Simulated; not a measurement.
# Splitting and covalency of the σ-bonded e_g levels at R in non-magnetic cubic SrFeO₃

## Problem

When an iron perovskite serves as an oxygen electrode or an oxygen carrier, it matters whether the electrons it exchanges belong to iron or to oxygen. In SrFeO₃ the states in question include the σ-antibonding band, made of Fe e_g orbitals and the O p orbitals that point at them. Its mixing is strongest at R, the corner of the cubic Brillouin zone.

Take an ideal cubic perovskite cell (Pm-3m, five atoms), relaxed in LDA without spin polarisation. SrFeO₃ is known as a cubic metal with helical magnetic order at low temperature; this cell leaves the magnetism out and is a model of that substance. The levels and hoppings below were obtained by projecting the computed bands onto Fe d and O p orbitals. Energies are counted from the Fermi level.

| quantity | symbol | value | unit | origin |
| --- | --- | --- | --- | --- |
| metal-anion distance | $d$ | 1.848 | Å | from the cell |
| on-site level of the e_g orbitals, from the Fermi level | $\varepsilon_d$ | −1.124 | eV | computed [1] |
| on-site level of the anion p orbital along the bond | $\varepsilon_{p\sigma}$ | −3.383 | eV | computed [1] |
| size of the hopping z² to p_z along z | $∣V_{pd\sigma}∣$ | 2.193 | eV | computed [1] |
| size of the hopping t₂g to p across the bond | $∣V_{pd\pi}∣$ | 1.059 | eV | computed [1] |
| size of the hopping between bond-directed p orbitals of neighbouring anions | $t_{pp}$ | 0.6114 | eV | computed [1] |
| left out of the model: hopping z² to z² on the next metal site along z (at R it adds about −3 times this to ε_d, at Γ about +3 times) | $V_{dd\sigma}$ | 0.239 | eV | computed [1] |
| left out of the model: hopping between bond-directed p orbitals one lattice constant apart along their axis (at R it adds −2 times this) | $t_{pp}'$ | −0.225 | eV | computed [1] |

[1] Computed: unnamed code, constrained RPA on LDA, plane waves, PAW.

1. Set up the nearest-neighbour Slater-Koster problem for the e_g levels at Γ and R.
2. Find the bonding and antibonding levels at R, their splitting, and the width of the antibonding band from Γ to R.
3. Find the share of Fe d in the antibonding state at R.
4. How should the p-d hopping change with bond length, and does the ratio of σ to π hopping support the argument?
5. Compare the levels with the Kohn-Sham bands, and judge the effect of the two hoppings left out.

## Solution

### From bonds to a two-level problem

The starting point is the tight-binding equation $H\mathbf c=E\mathbf c$ in orthonormal orbitals. Two approximations enter here: the hoppings have two-centre form, and only those between Fe and its nearest O, and between neighbouring O, are kept.

The orbital $z^2$ couples to the bond-directed p orbital along $z$ with $V_{pd\sigma}$, and to those along $x$ and $y$ with $-V_{pd\sigma}/2$. The two anions on one axis see d lobes of equal sign but present p lobes of opposite sign, so each Bloch sum has the size $2\sin(ka/2)$, with $k$ the wavevector component along that axis and $a$ the lattice constant. At Γ all the sines vanish, and the e_g level stays at $\varepsilon_d$. At R each sine is one, and the squared coupling is

$$4V_{pd\sigma}^2\left(1+\tfrac14+\tfrac14\right)=6V_{pd\sigma}^2 .$$

The three bond-directed p Bloch states also couple to each other. Each pair has the matrix element $-4t_{pp}$ times the product of its two sines. At R the fully symmetric combination therefore drops by $8t_{pp}$, and the e_g pair rises by $4t_{pp}$. Only the e_g pair can mix with the e_g orbitals, which leaves

$$E_\pm=\frac{\varepsilon_d+\varepsilon_p'}{2}\pm\rho,\qquad \rho=\sqrt{\delta^2+6V_{pd\sigma}^2},\qquad \delta=\frac{\varepsilon_d-\varepsilon_p'}{2},$$

with $\varepsilon_p'=\varepsilon_{p\sigma}+4t_{pp}$.

### Levels, splitting and band width

The p level at R is

$$\varepsilon_p'=-3.383+4\times0.6114=-0.9374\ \text{eV}.$$

On site, d lies above p; at R the dispersion of the p band has carried its e_g combination just past the d level:

$$\delta=\frac{-1.124-(-0.9374)}{2}=-0.09330\ \text{eV}.$$

Half the splitting is

$$\rho=\sqrt{(-0.09330)^2+6\times2.193^2}=5.373\ \text{eV},$$

and the two levels are

$$E_+=\frac{-1.124-0.9374}{2}+5.373=4.342\ \text{eV},$$

$$E_-=\frac{-1.124-0.9374}{2}-5.373=-6.404\ \text{eV}.$$

The splitting is

$$E_+-E_-=2\times5.373=10.75\ \text{eV}.$$

It is almost entirely hopping, because $\delta$ enters only through its small square. The antibonding band, which starts from $\varepsilon_d$ at Γ, has the width

$$W_{\sigma^*}=4.342-(-1.124)=5.466\ \text{eV}.$$

### Covalency of the antibonding state

The eigenvector of the two-level problem gives the d weight

$$w_d=\frac12\left(1+\frac{\delta}{\rho}\right)=\frac12\left(1+\frac{-0.09330}{5.373}\right)=0.491 .$$

The state is shared almost equally, with oxygen holding slightly more than half. Equal levels would give exactly one half, however strong the hopping.

At R, then, the σ-antibonding state belongs to iron and oxygen alike. It is empty, though, more than 4 eV above the Fermi level, and at Γ the same band is pure d. Electrons exchanged at the Fermi level need not have the share found at R.

### Hopping and bond length

In the muffin-tin-orbital picture an orbital of angular momentum $l$ has, outside its atom, a tail of zero kinetic energy that falls as $r^{-(l+1)}$. The p tails are $z/r^3$ and $x/r^3$. Expanded about a metal site at distance $d$ along $z$, with $x,y,z'$ measured from that site, their d-like parts are

$$\frac{3}{d^4}\left(z'^2-\frac{x^2+y^2}{2}\right)\quad\text{and}\quad-\frac{3}{d^4}\,xz' .$$

The hopping thus carries a factor $d^{-4}$. For two like orbitals the same expansion gives $d^{-(2l+1)}$. For $\hbar^2/m$ times this factor to be an energy, a length $r_l^{2l-1}$ is needed, half of its power from each orbital. Hence

$$V_{pd}\propto\frac{\hbar^2}{m}\,\frac{r_p^{1/2}r_d^{3/2}}{d^4}.$$

Harrison's law keeps $r_d$ as a property of the atom but treats the p states as free-electron-like, with the spacing as their only length. Then $r_p\propto d$, and

$$V_{pd}\propto d^{-7/2},\qquad |V_{pd\sigma}(d)|\approx2.193\ \text{eV}\left(\frac{1.848\ \text{Å}}{d}\right)^{7/2}.$$

A compact p orbital of fixed $r_p$ would give the power $-4$ instead. Lengthening the bond by 1 % lowers the hopping by 3.5 to 4 %, and the splitting by about 0.4 eV.

The expansion also fixes the ratio of the hoppings. The normalised partner of $z'^2-(x^2+y^2)/2$ is $\sqrt3\,xz'$, so $|V_{pd\sigma}/V_{pd\pi}|=\sqrt3$, about 1.7. The projected values give

$$\left|\frac{V_{pd\sigma}}{V_{pd\pi}}\right|=\frac{2.193}{1.059}=2.07,$$

about a fifth more. The pure tail form is therefore only approximate at this distance, and the exponent deserves the same caution. A single bond length cannot test it.

### Comparison with the Kohn-Sham bands

| quantity | estimate | reference | unit | estimate less reference |
| --- | --- | --- | --- | --- |
| antibonding e_g level at R, against the Kohn-Sham level solved directly | 4.342 | 4.297 (a) | eV | +0.045 |
| bonding e_g level at R | −6.404 | −6.430 (a) | eV | +0.026 |
| splitting | 10.75 | 10.73 (a) | eV | +0.020 (+0.2 %) |
| antibonding level at R less the e_g level at Γ | 5.466 | 4.701 (a) | eV | +0.765 (+16.3 %) |

(a) Full calculation, as in [1].

The reference is the set of LDA levels from which the parameters were projected. The close agreement at R therefore tests only the neglect of more distant hoppings, not LDA or the real material.

The width fails by much more, and the fault lies at Γ. The reference e_g level there is $4.297-4.701\approx-0.40$ eV, so the model level of −1.124 eV is too low by about 0.72 eV. Direct d-d hopping raises it by about $3V_{dd\sigma}$, or 0.7 eV, which accounts for practically the whole error at Γ.

At R the same hopping lowers the d level by about 0.7 eV, while $t_{pp}'$ raises the p level by about 0.45 eV. In the two-level formula these shifts lower $E_+$ by roughly 0.1 eV and $E_-$ by nearly 0.2 eV, which would put both below their references. The small errors at R thus owe something to cancellation among the neglected hoppings. The splitting itself would change by less than 0.1 eV.

The covalency is more sensitive. The two shifts add in $\delta$ and bring $w_d$ down to about 0.44, so the lean towards oxygen becomes clearer. This share still depends on the orbitals and the energy window chosen for the projection.

For magnetic SrFeO₃ two further changes can be argued. Exchange lowers the majority-spin d level and raises the minority one, which makes the antibonding state richer in oxygen for majority spin and richer in iron for minority spin. Majority-spin electrons in antibonding e_g states should also lengthen the bond, and LDA usually makes bonds somewhat short, so the hopping found here is probably too large for the real crystal.

### A neighbouring quantity: the z² level at X

At the zone-face centre X on the $z$ axis, only the sine along $z$ survives. The $z^2$ orbital then couples to a single p Bloch state, and the p-p coupling, which needs two sines, vanishes. The antibonding level there follows from the two on-site levels and the σ hopping alone. Comparing it with the bands would test the p-d part of the model separately from $t_{pp}$.

Measured cost of this study's runs, whether or not they are used above (LDA, SrFeO3, 5 atoms, k-mesh 6×6×6, cutoff 420 eV), all on 4 threads of Arm Neoverse V2, shared host:

| run | screening k-mesh | wall time |
| --- | --- | --- |
| cell relaxation | – | 4.3 s |
| SCF and constrained RPA | 4×4×4 | 2.6 min |
